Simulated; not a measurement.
**SnSeS (1T monolayer (Janus)): the G0W0 gap against the k mesh**

Aim: the G0W0 gap of SnSeS (1T monolayer (Janus)) on a series of meshes, at fixed bands and cutoff.

Method: G0W0 on PBE, plane waves, PAW; PAW set soft_1.

## 1. Set-up

The cell holds 3 atoms: 1 Sn, 1 S and 1 Se. Its edges and angles: a = 3.788 Å, b = 3.788 Å, c = 29.300 Å, α = 90.0°, β = 90.0°, γ = 120.0°. Vacuum lies along c.

The structure was relaxed with PBE. The runs that relaxed it are not among those shown. The Coulomb interaction is cut off across the vacuum.

## 2. The 3×3×1 mesh

Now the one-shot GW correction: screening in the RPA, then the self-energy of the levels asked for. This step takes PAW set soft_1 files.

File input.yaml:

```yaml
crystal:
  lattice:
    - [3.7883324457, 0.0, 0.0]
    - [-1.8941662229, 3.280792136, 0.0]
    - [0.0, 0.0, 29.3]
  atoms:
    - { symbol: Sn, position: [0.0, 0.0, 0.5026720531] }
    - { symbol: S, position: [0.3333333333, 0.6666666667, 0.5523797942] }
    - { symbol: Se, position: [0.6666666667, 0.3333333333, 0.4476202058] }
  periodic: [true, true, false]
kpoints:
  mp_grid: { grid: [3, 3, 1] }
hamiltonian:
  xc: pbe
  pseudopotentials: { kind: paw, paw: { folder: soft_1 } }
scf:
  occupations: { method: fixed }
gw:
  n_empty_bands: 328
  ecut_chi: 54.0
  qp_bands: [v2, c2]
  qp_kpoints: band_edges
  screening: { model: contour_deformation }
```

Launch:

```
$ dft run input.yaml --threads 8 --pin off --max-ram 17510MiB --backend cpu --events-out ev --progress --plain --runs-dir out
```

Numbers of over 12 decimals in the logs are rounded to 6 here.

The log of the run:

```text
Engine: dft, aarch64-unknown-linux-gnu
Pseudopotentials: kind: paw
Pseudopotential: Sn, paw, valence charge 14, recommended cutoff 420 eV (normal), soft_1/Sn.paw
Pseudopotential: S, paw, valence charge 6, recommended cutoff 420 eV (normal), soft_1/S.paw
Pseudopotential: Se, paw, valence charge 16, recommended cutoff 420 eV (normal), soft_1/Se.paw
Functional definition: PBE
  parameter kappa = 0.804
  parameter beta = 0.066725
  exchange = pbe_x(kappa = kappa, mu = beta*pi^2/3)
  correlation = pbe_c(beta = beta)
Crystal: 3 atoms, lattice volume = 364.162 Å³
Basis set: ecut = 420 eV, 7093 PW (Γ)
Bands: 22, of which v1, the nominal top of the filled ones, is band 18 counted from 1 (17 counted from 0)
Symmetry: 6 space group operations
Space group: P3m1 (ITA 156), of the structure as read, at distance tolerance 7.1e-5 Å
k-points: 3 of 9 (time reversal used)
Non-local potential: Sn, projectors of the file, l = 0: 2, l = 1: 2, l = 2: 2, l = 3: 1
Non-local potential: S, projectors of the file, l = 0: 2, l = 1: 2, l = 2: 1
Non-local potential: Se, projectors of the file, l = 0: 2, l = 1: 2, l = 2: 3, l = 3: 1
PAW form: soft (Blöchl's): semilocal exchange-correlation on the pseudo side does not see the compensation charge
PAW one-centre angular grid: Sn, 590 points (default); XC on 64 Gauss nodes
PAW one-centre angular grid: S, 110 points (default); XC on 64 Gauss nodes
PAW one-centre angular grid: Se, 590 points (default); XC on 64 Gauss nodes
Initial density: superposition of atomic densities (neutral atoms: chi_scale 0, normalization atom)
Initial wavefunctions: pseudopotential atomic-orbital guess
Functional: x = pbe(κ = 0.804, μ = 0.219515), c = pbe(β = 0.066725)
SCF iter   1: F=—  HF=-12396.594199 eV  |F-HF|=—  |Δ(HF+E_count)|=         —  Δρ=1.68e-2  dr2=1.72e0  ethr=3.10e-3  ⟨swp⟩=8.3  Hψ=345  notcnv=0  defer=5
preconditioner: auto → none  [insulator: Δε(μ)=1.714 eV  Ē_g=15.236 eV  n_scr=16 (ndim 8)  ℏωp=9.9 eV  f_vac=0.763  ε∞_Penn≈1.4]
SCF iter   2: F=—  HF=-12396.277070 eV  |F-HF|=—  |Δ(HF+E_count)|=   3.17e-1  Δρ=9.36e-3  dr2=1.17e0  ethr=3.10e-3  ⟨swp⟩=5.0  Hψ=186  notcnv=0  defer=5
SCF iter   3: F=—  HF=-12396.373780 eV  |F-HF|=—  |Δ(HF+E_count)|=   9.67e-2  Δρ=8.26e-3  dr2=2.41e0  ethr=3.10e-3  ⟨swp⟩=5.0  Hψ=131  notcnv=0  defer=5
SCF iter   4: F=—  HF=-12396.126095 eV  |F-HF|=—  |Δ(HF+E_count)|=   2.48e-1  Δρ=3.90e-3  dr2=9.22e-2  ethr=3.10e-3  ⟨swp⟩=3.7  Hψ=121  notcnv=0  defer=5
SCF iter   5: F=—  HF=-12396.117840 eV  |F-HF|=—  |Δ(HF+E_count)|=   8.26e-3  Δρ=1.86e-3  dr2=8.69e-3  ethr=2.56e-4  ⟨swp⟩=4.0  Hψ=117  notcnv=0  defer=6
SCF iter   6: F=—  HF=-12396.118700 eV  |F-HF|=—  |Δ(HF+E_count)|=   8.60e-4  Δρ=3.57e-4  dr2=2.97e-4  ethr=2.41e-5  ⟨swp⟩=3.7  Hψ=112  notcnv=0  defer=6
SCF iter   7: F=—  HF=-12396.118799 eV  |F-HF|=—  |Δ(HF+E_count)|=   9.90e-5  Δρ=7.30e-5  dr2=1.79e-5  ethr=8.24e-7  ⟨swp⟩=3.7  Hψ=157  notcnv=0  defer=6
SCF iter   8: F=—  HF=-12396.118806 eV  |F-HF|=—  |Δ(HF+E_count)|=   6.80e-6  Δρ=2.44e-5  dr2=1.05e-6  ethr=4.97e-8  ⟨swp⟩=2.3  Hψ=112  notcnv=0  defer=6
SCF iter   9: F=-12396.118807 eV  HF=-12396.118807 eV  |F-HF|=2.92e-8  |Δ(HF+E_count)|=   1.36e-6  Δρ=4.62e-6  dr2=5.88e-8  ethr=2.78e-10  ⟨swp⟩=14.7  Hψ=436  notcnv=0
SCF 1 converged in 9 iterations: F = -12396.118807 eV  dr2 = 5.88e-8
[...]
NSCF: frozen V_eff on 3 k-points
G₀W₀ screening: q 1/3
[... further progress lines ...]
NSCF: frozen V_eff on 1 k-points
SCF converged after 9 iterations
Free energy (F): -12396.118807 eV
Harris-Foulkes:  -12396.118807 eV  (|F-HF|=2.92e-8)
Internal energy: -12396.118807 eV  (E = F + TS)
E sigma→0 (E₀):  -12396.118807 eV
Fermi energy:    -6.159452 eV
--- Per-component energies (eV) ---
  E_band       = -976.426095
  E_kinetic    = 384.343857
  E_local      = -59621.666986  (includes V_loc(G=0)·N_el)
  E_nonlocal   = -175.071189
  E_hartree    = 29606.150385
  E_xc         = -298.471353
  E_vxc        = -251.603654  (∫ρ·V_xc dr)
  E_paw        = -7110.390731  (= ΣΔE_a)
  E_vpaw       = -524.722179  (= ΣTr[D̂ρ^β])
  E_aug_tail   = -0.000088  (compensation charges beyond the density's cutoff)
  E_ewald      = 24818.987297
  E_smearing   = -0.000000  (= −TS)
  E_closure    = 0.000000  (closes the sum)
  Σ components = -12396.118807   (vs F -12396.118807, Δ=0.00e0)
--- Band table (eV) ---
  k-point 0: bands = [... 14 lower, -7.0609, -7.0609, -6.1595, -6.1595, -4.5354, -2.9225, -1.4073, -1.4073]
  k-point 1: bands = [... 14 lower, -8.3644, -8.2722, -6.8965, -6.4366, -4.7117, -1.8499, -0.5265, -0.2632]
  k-point 2: bands = [... 14 lower, -9.6997, -9.4155, -7.0728, -6.9371, -4.1534, -0.7037, -0.5873, 0.5212]
--- G₀W₀: contour deformation, 6 samples at zero and on the imaginary axis and 1 off it, 9 q-points, 328 empty bands' worth ---
  eigenvalues of the whole cell's RPA ε∞ on this k-mesh (on a slab, of 1 + 4πα/V) = 1.1647, 4.5657, 4.5657; static W/v taken at q = 0 is 0.433467
  gw.qp_kpoints: band_edges: 2 of 3 stored k-points solved, in 1 pass; an edge of the gap read off the rows below is read off those points alone
    valence top: of the k-points left out ik 2 came nearest to being solved in a further pass, in band 18 (counted from 1, as in the quasiparticle table): it holds the edge there only if its correction is more favourable than any solved in that band by at least 0.757 eV; those differ by 0.020 eV
    conduction bottom: of the k-points left out ik 2 came nearest to being solved in a further pass, in band 19 (counted from 1, as in the quasiparticle table): it holds the edge there only if its correction is more favourable than any solved in that band by at least 0.557 eV; those differ by 0.001 eV
    ik  band        ε_KS         Σx   Σc(E_QP)       V_xc       Z   E_QP_lin       E_QP  E_QP is
     0    17     -6.1595   -17.9323     2.2545   -15.4622  0.6990    -6.3770    -6.3750  root
     0    18     -6.1595   -17.9323     2.2545   -15.4622  0.6990    -6.3770    -6.3750  root
     0    19     -4.5354   -10.8068    -3.2020   -14.5451  0.7329    -3.9878    -3.9990  root
     0    20     -2.9225    -7.7378    -4.0539   -12.2629  0.7459    -2.4395    -2.4514  root
     1    17     -6.8965   -17.1894     2.4719   -14.4617  0.6878    -7.1556    -7.1523  root
     1    18     -6.4366   -17.7913     2.2825   -15.3137  0.6907    -6.6335    -6.6317  root
     1    19     -4.7117   -10.5384    -3.1757   -14.2519  0.7238    -4.1628    -4.1739  root
     1    20     -1.8499    -7.6498    -3.9802   -12.0923  0.7396    -1.3805    -1.3878  root
```

It took 27 s on 8 threads of Arm Neoverse V1, shared host; peak memory 2.4 GiB.

The column dr2 measures how far the density is from self-consistency, as an energy; F and HF (Harris–Foulkes) agree once it is small.

This step gave:

| Item | Value |
| --- | --- |
| bands summed | 346 |
| plane waves in the screening matrix | 323 |
| q-points in the mesh | 9 |
| G0W0 gap on the mesh | 2.201 eV |
| k of the valence top | 0, 0, 0 |
| k of the conduction bottom | 0, 0.3333, 0 |
| starting gap on the mesh | 1.448 eV |
| Z at the valence top | 0.6990 |
| Z at the conduction bottom | 0.7238 |
| least direct G0W0 gap on the computed points | 2.376 eV |

The gap on the mesh goes from 1.45 eV to 2.20 eV, a correction of +0.75 eV. Between the two edge states, bare exchange in place of the xc potential would open the gap by 6.18 eV, and correlation takes back 5.43 eV.

## 3. The 6×6×1 mesh

Only the mesh changes. It samples the long-range screening, which converges on its own terms.

input.yaml, as its differences from that of step 2:

```diff
@@ -11,3 +11,3 @@
 kpoints:
-  mp_grid: { grid: [3, 3, 1] }
+  mp_grid: { grid: [6, 6, 1] }
 hamiltonian:
```

The log of the run:

```text
[...]
Crystal: 3 atoms, lattice volume = 364.162 Å³
Basis set: ecut = 420 eV, 7093 PW (Γ)
Bands: 22, of which v1, the nominal top of the filled ones, is band 18 counted from 1 (17 counted from 0)
[... 1 set-up line as in the run before ...]
[...]
k-points: 7 of 36 (time reversal used)
[...]
SCF iter   1: F=—  HF=-12396.886376 eV  |F-HF|=—  |Δ(HF+E_count)|=         —  Δρ=1.59e-2  dr2=1.52e0  ethr=3.10e-3  ⟨swp⟩=8.1  Hψ=810  notcnv=0  defer=13
[...]
SCF iter   9: F=-12396.470069 eV  HF=-12396.470070 eV  |F-HF|=5.51e-8  |Δ(HF+E_count)|=   5.42e-7  Δρ=4.76e-6  dr2=8.13e-8  ethr=2.78e-10  ⟨swp⟩=17.1  Hψ=1042  notcnv=0
SCF 1 converged in 9 iterations: F = -12396.470069 eV  dr2 = 8.13e-8
[...]
NSCF: frozen V_eff on 7 k-points
G₀W₀ screening: q 1/7
[... further progress lines ...]
SCF converged after 9 iterations
Free energy (F): -12396.470069 eV
[...]
0    17     -6.2523   -17.5309     1.7058   -15.4594  0.7228    -6.6228    -6.6181  root
     0    18     -6.2523   -17.5309     1.7058   -15.4594  0.7228    -6.6228    -6.6181  root
     0    19     -4.5987   -11.1598    -2.6932   -14.5871  0.7576    -3.8490    -3.8646  root
     0    20     -2.9803    -8.1181    -3.5264   -12.2862  0.7677    -2.3250    -2.3386  root
     1    17     -7.1672   -16.9280     2.4137   -14.0125  0.7001    -7.6825    -7.6691  root
     1    18     -6.3101   -17.5848     1.7580   -15.4686  0.7200    -6.6728    -6.6683  root
     1    19     -3.9810   -11.7779    -2.9485   -15.5506  0.7361    -3.1283    -3.1568  root
     1    20     -2.2161    -7.8041    -3.5927   -12.0491  0.7663    -1.5532    -1.5637  root
[...]
6    17     -7.1600   -17.2951     2.4127   -14.4307  0.6894    -7.6210    -7.6117  root
     6    18     -7.0216   -17.1464     2.1590   -14.5230  0.7052    -7.4968    -7.4861  root
     6    19     -4.2243   -11.1705    -2.9897   -14.9754  0.7313    -3.3808    -3.4090  root
     6    20     -0.7617    -7.8342    -3.8882   -12.4254  0.7494    -0.0301    -0.0588  root
[key lines of the parts left out:]
Fermi energy:    -6.252340 eV
```

The job ended after 1.7 min (8 threads; peak memory 5 GiB).

This step gave:

* bands summed: 346
* plane waves in the screening matrix: 323
* q-points in the mesh: 36
* G0W0 gap on the mesh: 2.035 eV
* k of the valence top: 0, 0, 0
* k of the conduction bottom: 0, -0.5, 0
* starting gap on the mesh: 0.9725 eV
* Z at the valence top: 0.7228
* Z at the conduction bottom: 0.7483
* least direct G0W0 gap on the computed points: 2.450 eV

Against the run with 3×3×1 mesh, 328 empty bands, screening to 54 eV, PAW set soft_1 files, the gap moves by −0.17 eV, while the start moved by −0.48 eV. A band edge is found at another k point on this mesh.

## 4. The 9×9×1 mesh

input.yaml, as its differences from that of step 3:

```diff
@@ -11,3 +11,3 @@
 kpoints:
-  mp_grid: { grid: [6, 6, 1] }
+  mp_grid: { grid: [9, 9, 1] }
 hamiltonian:
```

The log of the run:

```text
[...]
Crystal: 3 atoms, lattice volume = 364.162 Å³
Basis set: ecut = 420 eV, 7093 PW (Γ)
Bands: 22, of which v1, the nominal top of the filled ones, is band 18 counted from 1 (17 counted from 0)
[... 1 set-up line as in the run before ...]
[...]
k-points: 12 of 81 (time reversal used)
[...]
1    20     -2.3846    -8.3833    -3.5577   -12.6410  0.7674    -1.6739    -1.6846  root
[...]
11    17     -7.1647   -17.3015     2.3910   -14.4317  0.6961    -7.6549    -7.6434  root
    11    18     -7.0266   -17.1526     2.1365   -14.5244  0.7094    -7.5294    -7.5183  root
    11    19     -4.2284   -11.1691    -2.9628   -14.9767  0.7358    -3.3555    -3.3836  root
    11    20     -0.7653    -7.8279    -3.8660   -12.4267  0.7466    -0.0103    -0.0325  root
[key lines of the parts left out:]
SCF converged after 10 iterations
Free energy (F): -12396.478409 eV
Fermi energy:    -6.259039 eV
```

Run time: 5.7 min. Hardware: 8 threads; peak memory 5.2 GiB; 42 min of CPU time.

This step gave:

```
bands summed                                 : 346
plane waves in the screening matrix          : 323
G0W0 gap on the mesh                         : 2.145 eV
k of the valence top                         : 0, 0, 0
k of the conduction bottom                   : 0, 0.4444, 0
starting gap on the mesh                     : 1.034 eV
least direct G0W0 gap on the computed points : 2.551 eV
```

Against the run with 6×6×1 mesh, 328 empty bands, screening to 54 eV, PAW set soft_1 files, the gap moves by +0.11 eV, while the start moved by +0.06 eV. A band edge is found at another k point on this mesh.

## 5. The meshes together

Times are wall times on 8 threads of Arm Neoverse V1, shared host, good to a factor of about two.

| mesh | points | irreducible | start (eV) | G0W0 (eV) | shift (eV) | mean of 1 + 4πα/V (set by the cell height) | time |
| --- | --- | --- | --- | --- | --- | --- | --- |
| 3×3×1 | 9 | 3 | 1.448 | 2.201 | +0.753 | 3.43 | 27 s |
| 6×6×1 | 36 | 7 | 0.973 | 2.035 | +1.062 | 2.36 | 1.7 min |
| 9×9×1 | 81 | 12 | 1.034 | 2.145 | +1.111 | 2.23 | 5.7 min |

## 6. Results

```
3×3×1    : 2.201 eV (shift +0.753)
6×6×1    : 2.035 eV (shift +1.062)
9×9×1    : 2.145 eV (shift +1.111)
settings : PBE start, 328 empty bands, 54 eV
```

In words: The shift is +0.75 eV on 3×3×1 and +1.11 eV on 9×9×1. On 9×9×1 the edges lie at Γ and (0.000, 0.444, 0.000), on 6×6×1 at Γ and (0.000, 0.500, 0.000), so these two shifts belong to different pairs of states. The mean of 1 + 4πα/V (set by the cell height) ranges from 2.23 to 3.43 and ends at 2.23; the coarsest mesh overstates it. The starting gap changes too, by 0.48 eV, since the meshes hold different points and converge the density differently. From 9 to 81 points the time grows 13-fold. Bands and cutoff are modest here, so the values stand off the basis limit. The mesh in the plane is coarse for a sheet; gap and any exciton binding can still move on denser ones. The many-body steps are scalar-relativistic: spin-orbit coupling is not in them.

[Paths, hosts, dates, memory and timing lines, banners, echoed tables and standing remarks are left out of the program output.]

[Logs are printed without paths, hosts, clocks, repeated set-up lines and the standing remarks that a program may print on its own settings, such as how far it seeks lower states.]

[Runs of the session that timed out or met a known fault of the program may be left out.]

[Cells called generated may have been cut or substituted from an entry of the Crystallography Open Database or the Materials Project.]

[Hosts, paths, dates, database ids (printed as entryN), source tags and the programs' standing remarks are cut or masked in the printed files.]
